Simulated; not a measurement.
**SnC (honeycomb monolayer): the gap up the ladder of methods**

Aim: the gap of SnC (honeycomb monolayer) at several levels of theory on one structure, with the time that each takes.

Calculated with an electronic-structure code; density functionals, hybrids and G0W0, plane waves, PAW.

## (1) The structure

The cell holds 2 atoms: 1 Sn and 1 C. Its edges and angles: a = 3.556 Å, b = 3.556 Å, c = 23.200 Å, α = 90.0°, β = 90.0°, γ = 120.0°. Vacuum lies along c.

The structure was relaxed with PBEsol-D3(BJ). The runs that relaxed it are not among those shown. The Coulomb interaction is cut off across the vacuum.

## (2) PBEsol on the 6×6×1 mesh

The cheap functional maps the bands first; the places of the edges decide which points the dearer methods must see.

This step: DFT, PBEsol, plane waves, PAW; PAW set soft_1.

input.yaml

```yaml
crystal:
  lattice:
    - [3.5557480659, 0.0, 0.0]
    - [-1.7778740329, 3.0793681545, 0.0]
    - [0.0, 0.0, 23.2]
  atoms:
    - { symbol: Sn, position: [0.3333333333, 0.6666666667, 0.5] }
    - { symbol: C, position: [0.6666666667, 0.3333333333, 0.5] }
  periodic: [true, true, false]
kpoints:
  mp_grid: { grid: [6, 6, 1] }
  band_path:
    path:
      - [0, 0, 0]
      - [0.5, 0, 0]
      - [0.3333333333333, 0.3333333333333, 0]
      - [0, 0, 0]
    npoints: 10
hamiltonian:
  xc: pbesol
  pseudopotentials: { kind: paw, paw: { folder: soft_1 }, xc_functional: pbe }
scf:
  occupations: { method: fermi_dirac, width: 0.02 }
  n_extra_bands: 4
output:
  eigenvalues: true
  write_density: true
  write_potential: true
  elf: true
  volumetric_format: npy
```

On the command line:

```bash
dft run input.yaml --threads 8 --pin off --max-ram 17510MiB --backend cpu --events-out ev --progress --plain --runs-dir out
```

Numbers of over 12 decimals in the logs are rounded to 6 here.

Log:

```text
scf.n_extra_bands = 4 over 9 filled bands (N_el = 18.0): the run solves 13 bands
Engine: dft, x86_64-unknown-linux-gnu
Pseudopotentials: kind: paw
Pseudopotential: Sn, paw, valence charge 14, recommended cutoff 420 eV (normal), soft_1/Sn.paw
Pseudopotential: C, paw, valence charge 4, recommended cutoff 420 eV (normal), soft_1/C.paw
Functional definition: PBEsol
  exchange = pbesol_x
  correlation = pbesol_c
Crystal: 2 atoms, lattice volume = 254.027 Å³
Basis set: ecut = 420 eV, 4907 PW (Γ)
Bands: 13, of which v1, the nominal top of the filled ones, is band 9 counted from 1 (8 counted from 0)
Symmetry: 12 space group operations
Space group: P-6m2 (ITA 187), of the structure as read, at distance tolerance 6.3e-5 Å
k-points: 7 of 36 (time reversal used)
Non-local potential: Sn, projectors of the file, l = 0: 2, l = 1: 2, l = 2: 2, l = 3: 1
Non-local potential: C, projectors of the file, l = 0: 2, l = 1: 2, l = 2: 1
PAW form: soft (Blöchl's): semilocal exchange-correlation on the pseudo side does not see the compensation charge
PAW frozen core: Sn, regenerated for the run's functional, and the local potential with it (the file was generated under x = pbe(κ = 0.804, μ = 0.219515), c = pbe(β = 0.066725))
PAW frozen core: C, regenerated for the run's functional, and the local potential with it (the file was generated under x = pbe(κ = 0.804, μ = 0.219515), c = pbe(β = 0.066725))
PAW one-centre angular grid: Sn, 590 points (default); XC on 64 Gauss nodes
PAW one-centre angular grid: C, 110 points (default); XC on 64 Gauss nodes
Initial density: superposition of atomic densities (neutral atoms: chi_scale 0, normalization atom)
Initial wavefunctions: pseudopotential atomic-orbital guess
Functional: x = pbesol(κ = 0.804, μ = 0.123457), c = pbesol(β = 0.046)
SCF iter   1: F=—  HF=-6196.218513 eV  |F-HF|=—  |Δ(HF+E_count)|=         —  Δρ=4.52e-2  dr2=9.25e0  ethr=3.10e-3  ⟨swp⟩=11.9  Hψ=878  notcnv=0
preconditioner: auto → none  [insulator: Δε(μ)=2.291 eV  Ē_g=18.774 eV  σ=0.020 eV  W_gap=1.00  n_scr=12 (ndim 8)  ℏωp=9.9 eV  f_vac=0.771  D(μ)=0.00/eV (n_scr^D=0)  ε∞_Penn≈1.3]
SCF iter   2: F=—  HF=-6194.739249 eV  |F-HF|=—  |Δ(HF+E_count)|=    1.48e0  Δρ=3.39e-2  dr2=3.74e0  ethr=3.10e-3  ⟨swp⟩=5.1  Hψ=347  notcnv=0
SCF iter   3: F=—  HF=-6193.800939 eV  |F-HF|=—  |Δ(HF+E_count)|=   9.38e-1  Δρ=6.50e-3  dr2=7.24e-2  ethr=3.10e-3  ⟨swp⟩=4.1  Hψ=271  notcnv=0
SCF iter   4: F=—  HF=-6193.793601 eV  |F-HF|=—  |Δ(HF+E_count)|=   7.34e-3  Δρ=2.38e-3  dr2=1.33e-2  ethr=4.02e-4  ⟨swp⟩=4.1  Hψ=209  notcnv=0
SCF iter   5: F=—  HF=-6193.789141 eV  |F-HF|=—  |Δ(HF+E_count)|=   4.46e-3  Δρ=7.93e-4  dr2=1.53e-3  ethr=7.39e-5  ⟨swp⟩=3.6  Hψ=200  notcnv=0
SCF iter   6: F=—  HF=-6193.788812 eV  |F-HF|=—  |Δ(HF+E_count)|=   3.29e-4  Δρ=1.17e-4  dr2=2.44e-5  ethr=8.49e-6  ⟨swp⟩=3.1  Hψ=202  notcnv=0
SCF iter   7: F=—  HF=-6193.788804 eV  |F-HF|=—  |Δ(HF+E_count)|=   8.08e-6  Δρ=5.01e-5  dr2=5.31e-6  ethr=1.36e-7  ⟨swp⟩=3.4  Hψ=221  notcnv=0
SCF iter   8: F=—  HF=-6193.788802 eV  |F-HF|=—  |Δ(HF+E_count)|=   2.03e-6  Δρ=1.57e-5  dr2=5.30e-7  ethr=2.95e-8  ⟨swp⟩=2.9  Hψ=180  notcnv=0
SCF iter   9: F=-6193.788802 eV  HF=-6193.788802 eV  |F-HF|=1.88e-8  |Δ(HF+E_count)|=   2.07e-7  Δρ=4.05e-6  dr2=3.09e-8  ethr=5.56e-10  ⟨swp⟩=6.7  Hψ=494  notcnv=0
SCF 1 converged in 9 iterations: F = -6193.788802 eV  dr2 = 3.09e-8
[...]
NSCF: frozen V_eff on 31 k-points
WARN: The output density's exchange-correlation potential varies sharply where the density is thin. Do not read a vacuum level from v_tot or v_xc, or from such a field of the output density. On a cell that repeats whose density bears no net charge and no dipole along the vacuum's axis use v_es (v_loc + v_h of the components); under efield.dipole_correction with no amplitude use v_es + v_field, which holds any externa [...]
SCF converged after 9 iterations
Free energy (F): -6193.788802 eV
Harris-Foulkes:  -6193.788802 eV  (|F-HF|=1.88e-8)
Internal energy: -6193.788802 eV  (E = F + TS)
E sigma→0 (E₀):  -6193.788802 eV
Fermi energy:    -4.027098 eV
--- Per-component energies (eV) ---
  E_band       = -333.490880
  E_kinetic    = 252.455586
  E_local      = -15032.639655  (includes V_loc(G=0)·N_el)
  E_nonlocal   = 170.999726
  E_hartree    = 7372.354830
  E_xc         = -169.468048
  E_vxc        = -135.722521  (∫ρ·V_xc dr)
  E_paw        = -4393.308117  (= ΣΔE_a)
  E_vpaw       = -333.293403  (= ΣTr[D̂ρ^β])
  E_aug_tail   = 0.000322  (compensation charges beyond the density's cutoff)
  E_ewald      = 5605.510614
  E_core_change = 0.305940  (= ΣΔE_core)
  E_smearing   = -0.000000  (= −TS)
  E_closure    = -0.000000  (closes the sum)
  Σ components = -6193.788802   (vs F -6193.788802, Δ=0.00e0)
--- Band table (eV; the first three rows and the last of 7) ---
  k-point 0: bands = [... 5 lower, -17.0771, -7.6958, -5.2198, -5.2198, -3.4537, -0.5281 (-0.5325°), -0.5072, 0.6082]
  k-point 1: bands = [... 5 lower, -16.7155, -7.3638, -7.2827, -5.8387, -2.2308, -0.3495 (-0.3505°), -0.0228, 0.8018]
  k-point 2: bands = [... 5 lower, -15.6725, -10.2559, -6.8076, -6.1621, -1.6973, -1.1998, 0.6754, 1.6387]
  k-point 6: bands = [... 5 lower, -14.1019, -11.8351, -9.3818, -4.6144, -2.5402, 0.7164, 1.7690, 2.7285]
  ° read free of the cell's end (the report's vacuum.weakly_bound_levels)
```

Elapsed: 1.1 s, on 8 threads of AMD EPYC 7B13 (Zen 3), shared host; peak memory 0.54 GiB; 6.6 s of CPU time.

In the SCF lines HF is the Harris–Foulkes energy and dr2 the Hartree energy of the density residual, in eV; the loop may stop once dr2 is under the threshold and the program's other checks hold. Hψ counts applications of the Hamiltonian.

Numbers from this step:

```
filled bands                    : 9
gap                             : 1.161 eV
valence top at                  : K
conduction bottom at            : Γ
least direct gap                : 1.766 eV
cell height                     : 23.2 Å
thickness between outer atoms   : 0 Å
ionisation potential (top face) : 4.614 eV
electron affinity (top face)    : 3.454 eV
```

The gap is indirect, with the least direct gap 0.61 eV higher.

## (3) PBEsol+SOC on the 6×6×1 mesh

Spin-orbit coupling can split or shift the edges; a non-collinear run measures by how much.

This step: DFT, PBEsol with spin-orbit coupling, plane waves, PAW; PAW set soft_1.

input.yaml

```yaml
crystal:
  lattice:
    - [3.5557480659, 0.0, 0.0]
    - [-1.7778740329, 3.0793681545, 0.0]
    - [0.0, 0.0, 23.2]
  atoms:
    - { symbol: Sn, position: [0.3333333333, 0.6666666667, 0.5] }
    - { symbol: C, position: [0.6666666667, 0.3333333333, 0.5] }
  periodic: [true, true, false]
kpoints:
  mp_grid: { grid: [6, 6, 1] }
  band_path:
    path: [[0.0, 0.0, 0.0], [0.5, 0.0, 0.0], [0.3333333333, 0.3333333333, 0.0]]
    npoints: 1
hamiltonian:
  xc: pbesol
  pseudopotentials: { kind: paw_fr, paw: { folder: soft_1 }, xc_functional: pbe }
scf:
  occupations: { method: fermi_dirac, width: 0.02 }
  n_extra_bands: 8
magnetization:
  noncollinear: true
  spin_orbit: true
output:
  eigenvalues: true
```

Log:

```text
[...]
non-collinear run that drives no moment, with spin-orbit: no starting moment large enough to seed its density (crystal.atoms[].spin), no starting occupations that ask for one, no magnetisation constraint and no magnetic field, so the semilocal B_xc is pinned to zero
Crystal: 2 atoms, lattice volume = 254.027 Å³
Basis set: ecut = 420 eV, 4907 PW (Γ)
Bands: 26, of which v1, the nominal top of the filled ones, is band 18 counted from 1 (17 counted from 0)
Symmetry: 12 space group operations + 12 with time reversal
[...]
k-points: 7 of 36 (time reversal used)
Projection manifold: j_resolved (fully-relativistic pseudo-atomic orbitals)
[...]
SCF iter   1: F=—  HF=-6198.299079 eV  |F-HF|=—  |Δ(HF+E_count)|=         —  Δρ=4.51e-2  dr2=9.19e0  dr2_m=0.00e0 (ungated)  ethr=3.10e-3  |M|=0.00e0 ∫|m|=0.00e0 μB  |m|>n=0.0e0 m-floor=0.0e0 τ_xc=0.0e0  β_m=0.30  ⟨swp⟩=17.4  Hψ=1894  notcnv=0
[...]
SCF converged after 7 iterations
Magnetization: |M| = 0.0000 μB,  M = (+0.0000, +0.0000, +0.0000) μB
Absolute magnetization: 0.0000 μB (∫|m|)
  site 0: m = (+0.0000, +0.0000, +0.0000) μB, |m| = 0.0000 μB  (R = 0.85 Å)
  site 1: m = (+0.0000, +0.0000, +0.0000) μB, |m| = 0.0000 μB  (R = 0.85 Å)
Free energy (F): -6195.884234 eV
[...]
Internal energy: -6195.884234 eV  (E = F + TS)
E sigma→0 (E₀):  -6195.884234 eV
Fermi energy:    -4.026145 eV
[...]
--- Band table (eV; the first three rows and the last of 7) ---
  k-point 0: bands = [... 14 lower, -5.2875, -5.2875, -5.1660, -5.1660, -3.4508, -3.4508, -0.5263 (-0.5307°), -0.5263 (-0.5307°), ... 4 higher]
  k-point 1: bands = [... 14 lower, -7.2514, -7.2514, -5.8410, -5.8410, -2.2311, -2.2311, -0.3522 (-0.3531°), -0.3522 (-0.3531°), ... 4 higher]
  k-point 2: bands = [... 14 lower, -6.8280, -6.8280, -6.1560, -6.1560, -1.7025, -1.7025, -1.1987, -1.1987, ... 4 higher]
  k-point 6: bands = [... 14 lower, -9.5111, -9.2718, -4.6231, -4.6097, -2.5574, -2.5457, 0.7160, 0.7199, ... 4 higher]
  ° read free of the cell's end (the report's vacuum.weakly_bound_levels)
```

The job ended after 2.7 s (8 threads; peak memory 1 GiB; 17 s of CPU time).

Numbers from this step:

```
gap                             : 1.159 eV
valence top at                  : K
conduction bottom at            : Γ
least direct gap                : 1.715 eV
cell height                     : 23.2 Å
thickness between outer atoms   : 0 Å
ionisation potential (top face) : 4.610 eV
electron affinity (top face)    : 3.451 eV
```

The gap is that of PBEsol.

## (4) HSE06 on the 6×6×1 mesh

The screened hybrid is the usual rung above semilocal functionals: a quarter of exact exchange, cut off beyond a few ångström.

This step: DFT, HSE06, plane waves, PAW; PAW set soft_1.

input.yaml, the sections that differ from step 3:

```yaml
hamiltonian:
  xc: hse06
  pseudopotentials: { kind: paw, paw: { folder: soft_1 } }
scf:
  occupations: { method: fixed }
  n_extra_bands: 4
# crystal, kpoints, output: as in step 3
# magnetization: removed
```

Log:

```text
[...]
davidson cushion auto → on  (no smearing: the cushion is to keep the highest requested band from converging to the state above it; pin scf.eigensolver.cushion to override)
Crystal: 2 atoms, lattice volume = 254.027 Å³
Basis set: ecut = 420 eV, 4907 PW (Γ)
Bands: 13, of which v1, the nominal top of the filled ones, is band 9 counted from 1 (8 counted from 0)
Symmetry: 12 space group operations
[...]
k-points: 7 of 36 (time reversal used)
[...]
--- Band table (eV; the first three rows and the last of 7) ---
  k-point 0: bands = [... 5 lower, -18.7139, -8.3171, -5.5783, -5.5783, -2.9170, -0.3743, -0.3644, 0.7530]
  k-point 1: bands = [... 5 lower, -18.3208, -7.8514, -7.8379, -6.2421, -1.7277, -0.0713, 0.2007, 1.0229]
  k-point 2: bands = [... 5 lower, -17.2000, -11.0171, -7.2926, -6.5920, -1.0647, -0.6629, 0.9462, 1.7028]
  k-point 6: bands = [... 5 lower, -15.5981, -12.6474, -10.0576, -4.9113, -2.0834, 1.6068, 2.2067, 3.3784]
  the weakly bound empty levels are not read free of the cell's end (exact_exchange)
[key lines of the parts left out:]
Free energy (F): -6276.635854 eV
Fermi energy:    -4.911289 eV
```

Wall time 17 s (8 threads); peak memory 2.8 GiB; 1.9 min of CPU time.

This step gave:

- gap: 1.994 eV
- valence top at: K
- conduction bottom at: Γ
- least direct gap: 2.661 eV
- ionisation potential (top face): 4.911 eV
- electron affinity (top face): 2.917 eV

The gap stands +0.83 eV against PBEsol.

## (5) G0W0@PBEsol, 6×6×1 mesh, 374 empty bands, screening to 75 eV, PAW set soft_1 files

Now the one-shot GW correction: screening in the RPA, then the self-energy of the levels asked for. This step takes PAW set soft_1 files.

This step: G0W0 on PBEsol, plane waves, PAW; PAW set soft_1.

input.yaml

```yaml
crystal:
  lattice:
    - [3.5557480659, 0.0, 0.0]
    - [-1.7778740329, 3.0793681545, 0.0]
    - [0.0, 0.0, 23.2]
  atoms:
    - { symbol: Sn, position: [0.3333333333, 0.6666666667, 0.5] }
    - { symbol: C, position: [0.6666666667, 0.3333333333, 0.5] }
  periodic: [true, true, false]
kpoints:
  mp_grid: { grid: [6, 6, 1] }
hamiltonian:
  xc: pbesol
  pseudopotentials: { kind: paw, paw: { folder: soft_1 }, xc_functional: pbe }
scf:
  occupations: { method: fixed }
  convergence: { dr2_threshold: 1.0e-10 }
gw:
  n_empty_bands: 374
  ecut_chi: 75.0
  qp_bands: [v2, c2]
  qp_kpoints: band_edges
  screening: { model: contour_deformation }
```

Log:

```text
[...]
Crystal: 2 atoms, lattice volume = 254.027 Å³
Basis set: ecut = 420 eV, 4907 PW (Γ)
Bands: 13, of which v1, the nominal top of the filled ones, is band 9 counted from 1 (8 counted from 0)
Symmetry: 12 space group operations
[...]
k-points: 7 of 36 (time reversal used)
[...]
1    11     -0.3496    -3.7368    -2.8529    -6.9657  0.7340     0.0292     0.0262  root
[...]
6     8     -9.3819   -17.1110     3.2295   -13.4151  0.6287    -9.8690    -9.8483  root
     6     9     -4.6145   -15.4657     1.4576   -13.6021  0.6900    -5.0277    -5.0204  root
     6    10     -2.5403    -6.9125    -3.2554   -10.6356  0.7306    -2.0624    -2.0727  root
     6    11      0.7163    -8.6829    -5.0127   -14.4767  0.6514     1.5493     1.4975  root
[key lines of the parts left out:]
SCF converged after 11 iterations
Free energy (F): -6193.788802 eV
Fermi energy:    -4.614515 eV
```

Wall time 51 s (8 threads); peak memory 4.6 GiB; 6 min of CPU time.

Numbers from this step:

```
bands summed                                 : 383
plane waves in the screening matrix          : 399
G0W0 gap on the mesh                         : 2.284 eV
k of the valence top                         : 0.3333, 0.3333, 0
k of the conduction bottom                   : 0, 0, 0
starting gap on the mesh                     : 1.161 eV
least direct G0W0 gap on the computed points : 2.860 eV
```

The gap on the mesh goes from 1.16 eV to 2.28 eV, a correction of +1.12 eV. Between the two edge states, bare exchange in place of the xc potential would open the gap by 5.91 eV, and correlation takes back 4.79 eV.

## (6) The ladder

Times are wall times on 8 threads of AMD EPYC 7B13 (Zen 3), shared host, good to a factor of about two. G0W0 rows are gaps on the mesh, lowered by the amount that the mesh misses the start's edges, a rough step that assumes the same correction there, and left as they are where G0W0 moved an edge. Each GW time includes its own self-consistent start, and the row with a band path holds that path's cost.

```csv
level,mesh,"empty bands, cutoff",gap (eV),least direct gap (eV),time
PBEsol,6×6×1,-,1.16,1.77,1.1 s
PBEsol+SOC,6×6×1,-,1.16,1.72,2.7 s
HSE06,6×6×1,-,1.99,2.66,17 s
G0W0@PBEsol,6×6×1,"374, 75 eV",2.28,-,51 s
```

## (7) Outcome

* PBEsol: 1.16 eV
* PBEsol+SOC: 1.16 eV
* HSE06: 1.99 eV
* G0W0@PBEsol: 2.28 eV (383 bands)
* how G0W0 is read: gap on the mesh, lowered by the amount that the mesh misses the start's edges, a rough step that assumes the same correction there
* known limits: not at the basis limit; coarse mesh for a sheet; no spin-orbit coupling

In words: No functional comes within 0.25 eV of G0W0@PBEsol. Of the functionals, HSE06 lies nearest G0W0@PBEsol (−0.29 eV), at 0.34 times its time. Spin-orbit coupling changes the PBEsol gap by −0.002 eV; only rows marked SOC hold it. Bands and cutoff are finite, so the gap is not at the basis limit. The miss can reach some tenths of an eV and take either sign; the mesh is an error of its own. The mesh in the plane is coarse for a sheet; gap and any exciton binding can still move on denser ones.

[Paths, hosts, dates, memory and timing lines, banners, echoed tables and standing remarks are left out of the program output.]

[Logs are printed without paths, hosts, clocks, repeated set-up lines and the standing remarks that a program may print on its own settings, such as how far it seeks lower states.]

[Runs of the session that timed out or met a known fault of the program may be left out.]

[Cells called generated may have been cut or substituted from an entry of the Crystallography Open Database or the Materials Project.]

[Hosts, paths, dates, database ids (printed as entryN), source tags and the programs' standing remarks are cut or masked in the printed files.]
